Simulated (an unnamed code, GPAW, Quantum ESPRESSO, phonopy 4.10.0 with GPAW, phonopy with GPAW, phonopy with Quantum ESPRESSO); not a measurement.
# SrLi (Pm-3m): converging finite-displacement phonons, part 3 of 3

Aim: how the phonons of SrLi (Pm-3m) from displaced cells move with one setting.

Quantum ESPRESSO 7.5; DFT LDA, plane waves, GBRV ultrasoft pseudopotentials (first level; the others are named where they enter).

So far, highest optical zone-centre mode (no LO-TO term) (cm⁻¹): step 5 (from forces to phonons, Quantum ESPRESSO LDA (own cell)) 240; step 10 (from forces to phonons, shift 0.001 Å, LDA, phonopy 4.10.0 with GPAW) 241; step 13 (force constants by phonopy, shift 0.005 Å, LDA, phonopy 4.10.0 with GPAW) 241; step 16 (force constants by phonopy, shift 0.05 Å, LDA, phonopy 4.10.0 with GPAW) 241; step 19 (from forces to phonons, shift 0.1 Å, LDA, phonopy 4.10.0 with GPAW) 240.

The structure was built from a prototype and need not be the compound's stable phase.

## 21. Displaced cells, shift 0.2 Å

Level of this step: DFT LDA, scalar-relativistic, plane waves, GPAW PAW setups (GPAW).

Contents of forces.py:

```python
import os
import numpy as np
from ase.io import read, write
from gpaw import GPAW, PW, FermiDirac
from glob import glob
from ase.parallel import parprint, world

def calculator(label):
    return GPAW(mode=PW(650), xc='LDA', kpts={'size': (10, 10, 10), 'gamma': True}, occupations=FermiDirac(0.1),
                convergence={'forces': 1e-4, 'density': 1e-7}, maxiter=200, txt=label + '.txt')

forces = []
for name in sorted(glob('POSCAR-*')):
    atoms = read(name, format='vasp')
    atoms.calc = calculator(name.replace('POSCAR', 'disp'))
    forces.append(atoms.get_forces())
    parprint(name, 'energy', round(atoms.get_potential_energy(), 6), 'eV  largest force', round(float(abs(forces[-1]).max()), 5), 'eV/A', flush=True)
if world.rank == 0:
    np.save('forces.npy', np.array(forces))
```

Contents of POSCAR:

```
Li Sr
 1.0000000000000000
     4.1013865999999970    0.0000000000000000    0.0000000000000000
     0.0000000000000000    4.1013865999999970    0.0000000000000000
     0.0000000000000000    0.0000000000000000    4.1013865999999970
 Li  Sr 
   1   1
Direct
  0.0000000000000000  0.0000000000000000  0.0000000000000000
  0.5000000000000000  0.5000000000000000  0.5000000000000000
```

Contents of displace.py:

```python
import phonopy
from phonopy.interface.calculator import read_crystal_structure, write_supercells_with_displacements

cell, info = read_crystal_structure('POSCAR', interface_mode='vasp')
ph = phonopy.Phonopy(cell, supercell_matrix=[1, 1, 1], primitive_matrix='P')
ph.generate_displacements(distance=0.2)
write_supercells_with_displacements('vasp', ph.supercell, ph.supercells_with_displacements)
ph.save('phonopy_disp.yaml')
print(len(ph.supercells_with_displacements), 'displaced supercells of', len(ph.supercell), 'atoms')
```

The run is started by

```bash
> python displace.py
> mpirun -n 4 gpaw python forces.py
```

Log:

```text
POSCAR-001 energy -3.898941 eV  largest force 0.27049 eV/A
POSCAR-002 energy -3.898941 eV  largest force 0.27049 eV/A
```

The largest force component is 0.27 eV/Å.

## 22. From forces to phonons, shift 0.2 Å

Contents of phonons.py:

```python
import numpy as np
import phonopy

ph = phonopy.load('phonopy_disp.yaml', produce_fc=False, is_nac=False)
f = np.load('forces.npy')
ph.forces = f - f.mean(axis=1, keepdims=True)
ph.produce_force_constants()
ph.symmetrize_force_constants()
ph.run_qpoints([[0, 0, 0]])
print('THz', np.round(ph.qpoints.frequencies[0], 3))
ph.set_irreps([0, 0, 0], degeneracy_tolerance=0.05)
ph.show_irreps()
```

The run is started by

```bash
> python phonons.py
```

Log:

```text
THz [-0.    -0.     0.     7.169  7.169  7.169]

-------------------------------
  Irreducible representations
-------------------------------
q-point: [0. 0. 0.]
Point group: m-3m
Point group at q-point: m-3m

Original rotation matrices:

     1         2         3         4         5         6
 --------  --------  --------  --------  --------  --------
  1  0  0  -1  0  0   0 -1  0   0  1  0  -1  0  0   1  0  0
  0  1  0   0 -1  0   1  0  0  -1  0  0   0 -1  0   0  1  0
  0  0  1   0  0 -1   0  0  1   0  0 -1   0  0  1   0  0 -1

     7         8         9        10        11        12
 --------  --------  --------  --------  --------  --------
[...]
13        14        15        16        17        18
 --------  --------  --------  --------  --------  --------
[...]
37        38        39        40        41        42
[...]
43        44        45        46        47        48
[...]
Transformation matrix:

 1.000  0.000  0.000
 0.000  1.000  0.000
 0.000  0.000  1.000

[...]
C4        S4       C4^2       sgh       C2        sgd
[...]
C4^2       sgh       C2        sgd       C3        S6
[...]
C2        sgd       C3        S6        C4        S4
[...]
C3        S6        C2        sgd       C3        S6
[...]
C4        S4        C3        S6        C4        S4
[...]
C3        S6        C2        sgd       C3        S6
 --------  --------  --------  --------  --------  --------
[...]
C2        sgd       C3        S6        C4        S4
 --------  --------  --------  --------  --------  --------
[...]
0  0 -1   0  0  1   0  0 -1   0  0  1   0  0 -1   0  0  1
  0 -1  0   0  1  0  -1  0  0   1  0  0   0  1  0   0 -1  0

Character table:

  1 (  -0.000): T1u
    ( 3,   0.0) ( 3, 180.0) ( 1,   0.0) ( 1, 180.0) ( 1, 180.0) ( 1,   0.0)
    ( 1,   0.0) ( 1, 180.0) ( 1, 180.0) ( 1,   0.0) ( 1, 180.0) ( 1,   0.0)
    ( 1, 180.0) ( 1,   0.0) ( 1, 180.0) ( 1,   0.0) ( 0,   0.0) ( 0,   0.0)
[...]
4 (   7.169): T1u
[...]
( 0,   0.0) ( 0,   0.0) ( 1, 180.0) ( 1,   0.0) ( 0,   0.0) ( 0,   0.0)
    ( 1, 180.0) ( 1,   0.0) ( 0,   0.0) ( 0,   0.0) ( 1,   0.0) ( 1, 180.0)
```

The highest optical mode goes from 240.2 cm⁻¹ in the first run to 239.1 cm⁻¹ in the same cell.

## 23. The two compared: Quantum ESPRESSO LDA GBRV ultrasoft 45 (own cell) and GPAW LDA 650, shift 0.2 A

Modes are paired by rank here, not by symmetry.

Worked out from the results:

- root-mean-square difference: 1.04 cm⁻¹
- largest difference: 1.04 cm⁻¹

Mode numbers are those of the first run; the acoustic modes at Γ are left out. Frequencies side by side, by row:

```csv
q (reciprocal lattice),mode,Quantum ESPRESSO LDA GBRV ultrasoft 45 (own cell) (cm⁻¹),"GPAW LDA 650, shift 0.2 A (cm⁻¹)"
0 0 0,4,240.2,239.1
0 0 0,5,240.2,239.1
0 0 0,6,240.2,239.1
```

The largest difference on the solved modes is 1.04 cm⁻¹, 0.43 % of the first level's highest frequency.

## 24. The ladder

Results are set side by side.

Optical modes at the zone centre, no LO-TO term. Levels:

```csv
level,volume (Å³/atom),highest (cm⁻¹),median (cm⁻¹),lowest optical (cm⁻¹),imaginary modes
Quantum ESPRESSO LDA GBRV ultrasoft 45 (own cell),34.49,240.2,240.2,240.2,0
"GPAW LDA 650, shift 0.02 A",34.49,240.8,240.8,240.8,0
"GPAW LDA 650, shift 0.001 A",34.49,240.8,240.8,240.8,0
"GPAW LDA 650, shift 0.005 A",34.49,240.8,240.8,240.8,0
"GPAW LDA 650, shift 0.05 A",34.49,240.7,240.7,240.7,0
"GPAW LDA 650, shift 0.1 A",34.49,240.4,240.4,240.4,0
"GPAW LDA 650, shift 0.2 A",34.49,239.1,239.1,239.1,0
```

The highest mode spans 239.1 to 240.8 cm⁻¹ over the rows.

## 25. Summary of results

| Quantity | Value |
| --- | --- |
| space group after relaxation | Pm-3m |
| highest and lowest optical mode, Quantum ESPRESSO LDA GBRV ultrasoft 45 (own cell) | 240 and 240 cm⁻¹ |
| highest and lowest optical mode, GPAW LDA 650, shift 0.02 A | 241 and 241 cm⁻¹ |
| highest and lowest optical mode, GPAW LDA 650, shift 0.001 A | 241 and 241 cm⁻¹ |
| highest and lowest optical mode, GPAW LDA 650, shift 0.005 A | 241 and 241 cm⁻¹ |
| highest and lowest optical mode, GPAW LDA 650, shift 0.05 A | 241 and 241 cm⁻¹ |
| highest and lowest optical mode, GPAW LDA 650, shift 0.1 A | 240 and 240 cm⁻¹ |
| highest and lowest optical mode, GPAW LDA 650, shift 0.2 A | 239 and 239 cm⁻¹ |
| highest optical zone-centre mode (no LO-TO term) (first level) | 240.2 cm⁻¹ |

In words: Beside shift 0.02 A, shift 0.001 A, shift 0.005 A, shift 0.05 A, shift 0.1 A and shift 0.2 A hold all modes within the tolerance of 2 cm⁻¹, so every setting tried is enough at that level. Against the plane-wave reference shift 0.02 A misses by 0.26 % of its highest frequency (root mean square), an offset that the series doesn't resolve (program, basis, potentials); shift 0.1 A comes nearer, at 0.096 %. With Quantum ESPRESSO LDA the optical modes of SrLi at the zone centre lie at 240 cm⁻¹, so it is stable at Γ. No row of the table has an imaginary mode at the zone centre; other wavevectors were not solved. All members share one cell. Only the limit of small shifts gives harmonic frequencies; anharmonic terms grow as the square of the shift, soonest in soft modes. Linewidths and thermal expansion are left out. In a metal the frequencies hang on the k mesh and the smearing, most of all near Kohn anomalies. The runs are without spin polarisation, although the cell has an odd electron count or an open d or f shell, so a magnetic state was not tested. The unnamed code's run uses PAW files made for PBE under another functional. The structure is a hypothetical one, built on a prototype. The electrons are smeared by 0.1 eV in the forces, which acts like an electron temperature; in a metal or semimetal, modes can move by several per cent with it and with the k mesh.

[Host names and launcher messages were left out of these logs when they were recorded.]

[Logs are printed without paths, hosts, clocks, repeated set-up lines and the standing remarks that a program may print on its own settings, such as how far it seeks lower states.]

[Hosts, paths, dates, database ids (printed as entryN), source tags and the programs' standing remarks are cut or masked in the printed files.]
